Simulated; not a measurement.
**The stack of 1T-HfS2 under 1T-ZrS2, shifted by a third of the diagonal under a gate**

How does the stack of 1T-HfS2 under 1T-ZrS2, shifted by a third of the diagonal take up charge from its gate?

Calculated with an electronic-structure code; plane-wave DFT, LDA, built-in PAW.

## (1) The structure

The cell holds 6 atoms: 4 S, 1 Hf and 1 Zr. Cell: a = 3.660 Å, b = 3.660 Å, c = 27.363 Å, α = 90.0°, β = 90.0°, γ = 120.0°. Regions: layer 1: 1T-HfS2, 3 atoms (2 S and 1 Hf); layer 2: 1T-ZrS2, 3 atoms (2 S and 1 Zr). Vacuum lies along c.

## (2) Relaxing the slab

The starting cell is a guess, so the in-plane lattice and the atoms are relaxed first, with the slab cut off from its images along the normal. The program lengthens the vector along the normal by itself, so c and the volume that it reports differ from the typed ones.

File input.yaml:

```yaml
crystal:
  lattice:
    - [3.66, 0.0, 0.0]
    - [-1.83, 3.1696529779, 0.0]
    - [0.0, 0.0, 27.3629633209]
  atoms:
    - { symbol: S, position: [0.6666666667, 0.3333333333, 0.3289117445] }
    - { symbol: Hf, position: [0.0, 0.0, 0.3876071269] }
    - { symbol: S, position: [0.3333333333, 0.6666666667, 0.4463025093] }
    - { symbol: S, position: [0.0, 0.0, 0.5559397574] }
    - { symbol: Zr, position: [0.3333333333, 0.6666666667, 0.6135140065] }
    - { symbol: S, position: [0.6666666667, 0.3333333333, 0.6710882555] }
  periodic: [true, true, false]
kpoints:
  mp_grid: { grid: [12, 12, 1] }
hamiltonian:
  xc: lda
scf:
  occupations: { method: fermi_dirac, width: 0.05 }
  convergence: { dr2_threshold: 1.0e-09 }
relax:
  f_tol: 0.004
  max_steps: 90
  cell: {}
output:
  write_potential: true
  write_density: true
  volumetric_format: npy
```

The run is started by

```bash
dft run input.yaml --threads 4 --pin off --max-ram 6144MiB --backend cpu --events-out ev --progress --plain --runs-dir out
```

Numbers of over 12 decimals in the logs are rounded to 6 here.

Log:

```text
Warning: crystal.periodic: the lattice vector that does not repeat stood 0.000° off the slab's normal, 27.363 Å along it as the deck builds it. The run solves the slab on a vector along the normal, 42.526 Å long, with every atom where it was (on the deck's vector they left 18.00 Å outside them, and the widest stretch free of ions among them is 3.00 Å). A fractional position that the run reports is one of the run's ce [...]
Warning: relax.cell: scf.convergence.dr2_threshold = 1e-9 eV is looser than the 1.60032284476e-10 eV advised for a relaxation that steers and ends on the stress (1e-10 eV for each atom of the cell: 6, times the square of relax.cell.stress_2d_tol = 0.05 N/m over 19.4 Å (the atoms' height at the walk's start and 5 Å past either face), 2.582e-2 GPa, over a crystal's default 0.05). What an SCF threshold leaves in a stress goes as its square root, and in the free energy as the threshold itself, and one threshold admits the most on a small cell: [figures from the program's tests cut] Set scf.convergence.dr2_threshold to 1.60032284476e-10 eV or tighter. [rest of the remark cut]
crystal.periodic: the lattice vector that does not repeat stood 0.000° off the slab's normal, 27.363 Å along it as the deck builds it. The run solves the slab on a vector along the normal, 42.526 Å long, with every atom where it was (on the deck's vector they left 18.00 Å outside them, and the widest stretch free of ions among them is 3.00 Å). A fractional position that the run reports is one of the run's cell, which [...]
Engine: dft, aarch64-unknown-linux-gnu
Pseudopotentials: kind: paw
Pseudopotential: S, paw, valence charge 6, recommended cutoff 420 eV (normal), S.paw
Pseudopotential: Hf, paw, valence charge 26, recommended cutoff 420 eV (normal), Hf.paw
Pseudopotential: Zr, paw, valence charge 12, recommended cutoff 420 eV (normal), Zr.paw
Functional definition: SPW92
  exchange = slater_x
  correlation = pw_c
Crystal: 6 atoms, lattice volume = 493.340 Å³
Basis set: ecut = 420 eV, 9563 PW (Γ)
Bands: 38, of which v1, the nominal top of the filled ones, is band 31 counted from 1 (30 counted from 0)
Symmetry: 6 space group operations
Space group: P3m1 (ITA 156), of the structure as read, at distance tolerance 7.9e-5 Å
k-points: 19 of 144 (time reversal used)
Non-local potential: S, projectors of the file, l = 0: 2, l = 1: 2, l = 2: 2
Non-local potential: Hf, projectors of the file, l = 0: 3, l = 1: 2, l = 2: 2, l = 3: 3
Non-local potential: Zr, projectors of the file, l = 0: 3, l = 1: 2, l = 2: 2, l = 3: 2
PAW form: soft (Blöchl's): semilocal exchange-correlation on the pseudo side does not see the compensation charge
PAW frozen core: S, regenerated for the run's functional, and the local potential with it (the file was generated under x = pbe(κ = 0.804, μ = 0.219515), c = pbe(β = 0.066725))
PAW frozen core: Hf, regenerated for the run's functional, and the local potential with it (the file was generated under x = pbe(κ = 0.804, μ = 0.219515), c = pbe(β = 0.066725))
PAW frozen core: Zr, regenerated for the run's functional, and the local potential with it (the file was generated under x = pbe(κ = 0.804, μ = 0.219515), c = pbe(β = 0.066725))
PAW one-centre angular grid: S, 110 points (default); XC on 64 Gauss nodes
PAW one-centre angular grid: Hf, 590 points (default); XC on 64 Gauss nodes
PAW one-centre angular grid: Zr, 590 points (default); XC on 64 Gauss nodes
Initial density: superposition of atomic densities (neutral atoms: chi_scale 0, normalization atom), corrected by the library's trained network
Initial wavefunctions: pseudopotential atomic-orbital guess
Functional: x = slater, c = lda
SCF iter   1: F=—  HF=-23040.981458 eV  |F-HF|=—  |Δ(HF+E_count)|=         —  Δρ=3.80e-3  dr2=1.44e-1  ethr=1.77e-3  ⟨swp⟩=10.3  Hψ=4229  notcnv=0  defer=4
preconditioner: auto → Resta (q_TF=auto, 1.931 Å⁻¹)  ε∞=2.4  [insulator: Δε(μ)=0.407 eV  Ē_g=9.696 eV  σ=0.050 eV  W_gap=0.96  n_scr=26 (ndim 8)  ℏωp=11.3 eV  f_vac=0.699  D(μ)=0.03/eV (n_scr^D=0)  ε∞_Penn≈2.4  vacuum switching on, ρ_ref=6.8e-3 e/Å³]
SCF iter   2: F=—  HF=-23040.965599 eV  |F-HF|=—  |Δ(HF+E_count)|=   1.59e-2  Δρ=2.06e-3  dr2=5.27e-2  ethr=2.32e-4  ⟨swp⟩=4.7  Hψ=1877  notcnv=0  defer=23
SCF iter   3: F=—  HF=-23040.956384 eV  |F-HF|=—  |Δ(HF+E_count)|=   9.21e-3  Δρ=1.07e-3  dr2=4.37e-3  ethr=8.49e-5  ⟨swp⟩=2.6  Hψ=1236  notcnv=0  defer=23
SCF iter   4: F=—  HF=-23040.957444 eV  |F-HF|=—  |Δ(HF+E_count)|=   1.06e-3  Δρ=5.86e-4  dr2=1.26e-2  ethr=7.04e-6  ⟨swp⟩=2.9  Hψ=1452  notcnv=0  defer=23
SCF iter   5: F=—  HF=-23040.956235 eV  |F-HF|=—  |Δ(HF+E_count)|=   1.21e-3  Δρ=1.14e-4  dr2=1.25e-4  ethr=7.04e-6  ⟨swp⟩=2.6  Hψ=1092  notcnv=0  defer=23
SCF iter   6: F=—  HF=-23040.956268 eV  |F-HF|=—  |Δ(HF+E_count)|=   3.39e-5  Δρ=8.20e-5  dr2=1.66e-4  ethr=2.01e-7  ⟨swp⟩=3.1  Hψ=1736  notcnv=0  defer=23
SCF iter   7: F=—  HF=-23040.956243 eV  |F-HF|=—  |Δ(HF+E_count)|=   2.50e-5  Δρ=2.94e-5  dr2=1.70e-5  ethr=2.01e-7  ⟨swp⟩=2.6  Hψ=1249  notcnv=0  defer=23
SCF iter   8: F=—  HF=-23040.956226 eV  |F-HF|=—  |Δ(HF+E_count)|=   1.73e-5  Δρ=2.00e-5  dr2=1.00e-5  ethr=2.75e-8  ⟨swp⟩=3.1  Hψ=1669  notcnv=0  defer=23
SCF iter   9: F=—  HF=-23040.956227 eV  |F-HF|=—  |Δ(HF+E_count)|=   5.65e-7  Δρ=1.18e-5  dr2=1.70e-6  ethr=1.62e-8  ⟨swp⟩=2.3  Hψ=962  notcnv=0  defer=23
SCF iter  10: F=—  HF=-23040.956388 eV  |F-HF|=—  |Δ(HF+E_count)|=   1.62e-4  Δρ=5.99e-6  dr2=2.69e-7  ethr=2.74e-9  ⟨swp⟩=3.2  Hψ=1356  notcnv=0  defer=23
SCF iter  11: F=—  HF=-23040.956388 eV  |F-HF|=—  |Δ(HF+E_count)|=   4.30e-8  Δρ=1.06e-6  dr2=9.67e-9  ethr=4.34e-10  ⟨swp⟩=2.8  Hψ=1476  notcnv=0  defer=23
SCF iter  12: F=-23040.956388 eV  HF=-23040.956388 eV  |F-HF|=2.66e-10  |Δ(HF+E_count)|=   1.00e-9  Δρ=3.81e-7  dr2=7.67e-10  ethr=1.61e-12  ⟨swp⟩=9.9  Hψ=6831  notcnv=0
SCF 1 converged in 12 iterations: F = -23040.956388 eV  dr2 = 7.67e-10
  greatest PAW one-centre occupation: 0.998 electrons in one spin orbital (limit 2), on the Hf atom at site 1 (counted from 0), in its partial waves of l = 3
relax step   1: F+E_penalty+E_count = -23040.95638823 eV  Δ(F+E_penalty+E_count) = +0.000e0 eV  max|allowed force component| = 2.216e0 eV/Å  Δτ_max = 0.0000 Å  P = -11.676 N/m  Ω = 493.340 Å³  fix = [c, alpha, beta]  reactions: c -0.000 N/m  (12 SCF iters, accepted)
Crystal: 6 atoms, lattice volume = 483.289 Å³
Basis set: ecut = 420 eV, 9323 PW (Γ)
Initial density: handed on by an earlier stage of this run
Initial wavefunctions: those handed on with the density
[...]
SCF iter  12: F=—  HF=-23041.773746 eV  |F-HF|=—  |Δ(HF+E_count)|=  9.09e-11  Δρ=5.67e-7  dr2=8.30e-9  ethr=3.33e-11  ⟨swp⟩=3.0  Hψ=1436  notcnv=0  defer=22
SCF iter  13: F=—  HF=-23041.773746 eV  |F-HF|=—  |Δ(HF+E_count)|=  3.13e-10  Δρ=3.04e-7  dr2=2.44e-9  ethr=1.34e-11  ⟨swp⟩=2.8  Hψ=1037  notcnv=0  defer=22
SCF iter  14: F=-23041.773746 eV  HF=-23041.773746 eV  |F-HF|=1.60e-10  |Δ(HF+E_count)|=  8.73e-11  Δρ=1.21e-7  dr2=9.16e-11  ethr=1.61e-12  ⟨swp⟩=11.2  Hψ=5467  notcnv=0
SCF 3 converged in 14 iterations: F = -23041.773746 eV  dr2 = 9.16e-11
relax step   3: F+E_penalty+E_count = -23041.77374601 eV  Δ(F+E_penalty+E_count) = -3.178e-2 eV  max|allowed force component| = 5.866e-2 eV/Å  Δτ_max = 0.1949 Å  P = +0.421 N/m  Ω = 471.992 Å³  energy of the carried Pulay correction = +6.406e-4 eV  fix = [c, alpha, beta]  reactions: c +0.000 N/m  (14 SCF iters, accepted)
[...]
relax step   4: F+E_penalty+E_count = -23041.77425911 eV  Δ(F+E_penalty+E_count) = -5.131e-4 eV  max|allowed force component| = 1.185e-2 eV/Å  Δτ_max = 0.0369 Å  P = -0.026 N/m  Ω = 473.299 Å³  energy of the carried Pulay correction = +6.006e-4 eV  fix = [c, alpha, beta]  reactions: c -0.000 N/m  (11 SCF iters, accepted)
[...]
relax step   5: F+E_penalty+E_count = -23041.77436904 eV  Δ(F+E_penalty+E_count) = -1.099e-4 eV  max|allowed force component| = 3.431e-2 eV/Å  Δτ_max = 0.0238 Å  P = -0.078 N/m  Ω = 473.143 Å³  energy of the carried Pulay correction = +6.054e-4 eV  fix = [c, alpha, beta]  reactions: c -0.000 N/m  (10 SCF iters, accepted)
[...]
relax step   6: F+E_penalty+E_count = -23041.77448726 eV  Δ(F+E_penalty+E_count) = -1.182e-4 eV  max|allowed force component| = 1.127e-3 eV/Å  Δτ_max = 0.0074 Å  P = +0.008 N/m  Ω = 473.207 Å³  energy of the carried Pulay correction = +6.034e-4 eV  fix = [c, alpha, beta]  reactions: c +0.000 N/m  (9 SCF iters, accepted)
Initial wavefunctions: pseudopotential atomic-orbital guess (no wavefunctions were taken with the density)
iter 1 solved again at ethr=7.52e-8 eV; its pass at ethr=3.10e-3 eV (dr2=4.66e-5 eV) is discarded
SCF iter   1: F=—  HF=-23041.773676 eV  |F-HF|=—  |Δ(HF+E_count)|=         —  Δρ=1.90e-5  dr2=1.91e-7  ethr=7.52e-8  ⟨swp⟩=6.7  Hψ=8686  notcnv=0
preconditioner: auto → Resta (q_TF=auto, 1.944 Å⁻¹)  ε∞=2.3  [insulator: Δε(μ)=0.765 eV  Ē_g=10.006 eV  σ=0.050 eV  W_gap=1.00  n_scr=26 (ndim 8)  ℏωp=11.6 eV  f_vac=0.712  D(μ)=0.00/eV (n_scr^D=0)  ε∞_Penn≈2.3  vacuum switching on, ρ_ref=7.3e-3 e/Å³]
SCF iter   2: F=—  HF=-23041.773845 eV  |F-HF|=—  |Δ(HF+E_count)|=   1.68e-4  Δρ=1.08e-5  dr2=1.57e-7  ethr=3.08e-10  ⟨swp⟩=4.1  Hψ=2121  notcnv=0
SCF iter   3: F=—  HF=-23041.773845 eV  |F-HF|=—  |Δ(HF+E_count)|=   1.34e-8  Δρ=5.91e-6  dr2=2.93e-8  ethr=2.53e-10  ⟨swp⟩=2.3  Hψ=1331  notcnv=0
SCF iter   4: F=—  HF=-23041.773845 eV  |F-HF|=—  |Δ(HF+E_count)|=   1.28e-8  Δρ=2.36e-6  dr2=1.54e-8  ethr=4.73e-11  ⟨swp⟩=3.2  Hψ=1554  notcnv=0
SCF iter   5: F=—  HF=-23041.773845 eV  |F-HF|=—  |Δ(HF+E_count)|=  5.09e-11  Δρ=6.06e-7  dr2=1.35e-9  ethr=2.48e-11  ⟨swp⟩=3.2  Hψ=1290  notcnv=0
SCF iter   6: F=-23041.773845 eV  HF=-23041.773845 eV  |F-HF|=4.00e-11  |Δ(HF+E_count)|=  1.49e-10  Δρ=2.26e-7  dr2=2.11e-10  ethr=1.61e-12  ⟨swp⟩=16.3  Hψ=6543  notcnv=0
SCF 7 converged in 6 iterations: F = -23041.773845 eV  dr2 = 2.11e-10
relax step   7: F+E_penalty+E_count = -23041.77384457 eV  Δ(F+E_penalty+E_count) = +6.427e-4 eV  max|allowed force component| = 1.261e-3 eV/Å  Δτ_max = 0.0000 Å  P = +0.009 N/m  Ω = 473.207 Å³  fix = [c, alpha, beta]  reactions: c +0.000 N/m  stress off target by 8.59e-3 N/m on what of the cell is left free  SCF on the basis re-selected at this cell (its energy is not comparable with the rows above)  (6 SCF iters)
basis re-selected at this cell: Δ(F+E_penalty+E_count) = +6.427e-4 eV, ΔP = +0.000 N/m vs the last step (what re-selecting the basis moved, of the pressure what is left beyond the Pulay correction that the steps carried, after the strain that the cell walked since its last selection, with what the two solves' SCF thresholds leave and, on support functions, any second-order correction that the steps lacked; it is no measure of the basis error at this ecutwfc). The dense FFT grid was sized anew with the basis: this SCF ran on 24×24×288 points, the steps before it on 25×25×288, so part of this shift can come from that change (see relax.cell in the input reference). [rest of the remark cut]
WARN: The output density's exchange-correlation potential varies sharply where the density is thin. Do not read a vacuum level from v_tot or v_xc, or from such a field of the output density. On a cell that repeats whose density bears no net charge and no dipole along the vacuum's axis use v_es (v_loc + v_h of the components); under efield.dipole_correction with no amplitude use v_es + v_field, which holds any externa [...]
SCF converged after 6 iterations
Free energy (F): -23041.773845 eV
Harris-Foulkes:  -23041.773845 eV  (|F-HF|=4.00e-11)
Internal energy: -23041.773823 eV  (E = F + TS)
E sigma→0 (E₀):  -23041.773834 eV
Entropy (-TS):   -0.000022 eV (-0.004 meV/atom)
Fermi energy:    -6.044047 eV
--- Per-component energies (eV) ---
  E_band       = -1281.444734
  E_kinetic    = 1187.643125
  E_local      = -233713.156112  (includes V_loc(G=0)·N_el)
  E_nonlocal   = -1032.093456
  E_hartree    = 115887.597920
  E_xc         = -844.721233
  E_vxc        = -810.222472  (∫ρ·V_xc dr)
  E_paw        = -11809.162231  (= ΣΔE_a)
  E_vpaw       = 1311.186550  (= ΣTr[D̂ρ^β])
  E_aug_tail   = 0.000026  (compensation charges beyond the density's cutoff)
  E_ewald      = 107278.677706
  E_core_change = 3.440434  (= ΣΔE_core)
  E_smearing   = -0.000022  (= −TS)
  E_closure    = -0.000000  (closes the sum)
  Σ components = -23041.773845   (vs F -23041.773845, Δ=0.00e0)
--- Forces (eV/Å), atoms counted from 1 ---
  atom   1  S      0.00000000     0.00000000    -0.00067726
  atom   2  Hf     0.00000000    -0.00000000     0.00013217
  atom   3  S     -0.00000000    -0.00000000     0.00051160
  atom   4  S      0.00000000     0.00000000    -0.00135228
  atom   5  Zr    -0.00000000     0.00000000    -0.00005362
  atom   6  S      0.00000000    -0.00000000     0.00089243
  max |Σ_I F_I| component: 5.47e-4 eV/Å
--- 2D stress c σ (N/m, compression-positive) ---
        0.008587      -0.000000       0.000000
       -0.000000       0.008587      -0.000000
        0.000000      -0.000000       0.000000
  P = ½ c Tr σ = 0.0086 N/m
--- Band table (eV; the first three rows and the last of 19) ---
  k-point 0: bands = [... 27 lower, -6.4911, -6.4911, -6.4093, -6.4093, -4.8801, -4.8801, -4.5692, -4.5692, ... 3 higher]
  k-point 1: bands = [... 27 lower, -6.9463, -6.7696, -6.7279, -6.6386, -4.8048, -4.5977, -4.5254, -4.2841, ... 3 higher]
  k-point 2: bands = [... 27 lower, -7.2104, -7.1416, -7.0431, -6.6912, -4.9141, -4.6674, -4.0703, -3.7241, ... 3 higher]
  k-point 18: bands = [... 27 lower, -8.4410, -8.4166, -8.0664, -7.9454, -4.0472, -3.8276, -3.3399, -3.2913, ... 3 higher]
  the weakly bound empty levels are not read free of the cell's end (no_gap_told)
--- Relaxed structure (6 steps of the walk, 6 accepted, 1 SCFs on fresh bases) ---
  F+E_penalty+E_count = -23041.77384457 eV   max|allowed force component| = 1.261e-3 eV/Å   (the final SCF, on the basis selected at the relaxed cell)
  cell:  # Å, volume = 473.2069 Å³
    - [3.584539, -2.792616449111177e-18, 0]
    - [-1.792270, 3.104302, 0]
    - [0, 0, 42.525927]
  atoms:
    - { symbol: S, position: [0.666667, 0.333333, 0.219644] }
    - { symbol: Hf, position: [7.326720540633649e-18, 0, 0.253220] }
    - { symbol: S, position: [0.333333, 0.666667, 0.286872] }
    - { symbol: S, position: [-1.8500638647785767e-18, 0, 0.356751] }
    - { symbol: Zr, position: [0.333333, 0.666667, 0.390949] }
    - { symbol: S, position: [0.666667, 0.333333, 0.425054] }
```

It took 74 s on 4 threads of Arm Neoverse V2, shared host; peak memory 0.89 GiB.

Step by step:

| step | energy less that of the first step (eV) | largest force component (eV/Å) | volume (Å³) |
| --- | --- | --- | --- |
| 1 | 0.0000 | 2.2157 | 493.34 |
| 2 | -0.7856 | 0.0579 | 483.29 |
| 3 | -0.8174 | 0.0587 | 471.99 |
| 4 | -0.8179 | 0.0119 | 473.30 |
| 5 | -0.8180 | 0.0343 | 473.14 |
| 6 | -0.8181 | 0.0011 | 473.21 |
| 7* | -0.8175 | 0.0013 | 473.21 |

Relaxation steps marked * repeat the geometry before them on a plane-wave basis chosen anew for their cell, so energy and pressure can jump there.

The run keeps the 6 symmetry operations that it works with, so distortions that break them were not tested.

| cell as run | before | after | change |
| --- | --- | --- | --- |
| a (Å) | 3.660 | 3.585 | -2.1 % |
| b (Å) | 3.660 | 3.585 | -2.1 % |

The atoms that moved most (Å, along periodic axes as changes of fractional coordinates times the final cell, across vacuum about the mean position):

| atom | dx | dy | dz | length |
| --- | --- | --- | --- | --- |
| S1 | 0.000 | 0.000 | 0.341 | 0.341 |
| S6 | 0.000 | 0.000 | -0.287 | 0.287 |
| Hf2 | 0.000 | 0.000 | 0.162 | 0.162 |
| Zr5 | 0.000 | 0.000 | -0.162 | 0.162 |
| S4 | 0.000 | 0.000 | -0.041 | 0.041 |
| S3 | 0.000 | 0.000 | -0.013 | 0.013 |

The relaxed structure:

```xyz
6
Lattice="3.5845 0.0000 0.0000 -1.7923 3.1043 0.0000 0.0000 0.0000 42.5259" Properties=species:S:1:pos:R:3
S     1.7923    1.0348    9.3406
Hf    0.0000    0.0000   10.7684
S     0.0000    2.0695   12.1995
S     0.0000    0.0000   15.1712
Zr    0.0000    2.0695   16.6255
S     1.7923    1.0348   18.0758
```

The lattice constant a goes from 3.660 to 3.585 Å.

(Continued in part 2 of 3.)

[Logs are printed without paths, hosts, clocks, repeated set-up lines and the standing remarks that a program may print on its own settings, such as how far it seeks lower states.]

[Hosts, paths, dates, database ids (printed as entryN), source tags and the programs' standing remarks are cut or masked in the printed files.]

[Maps of the electrostatic potential energy from the program leave out the sawtooth potential of an applied field or a dipole correction, so their vacuum need not be flat; planar profiles and work functions include it.]
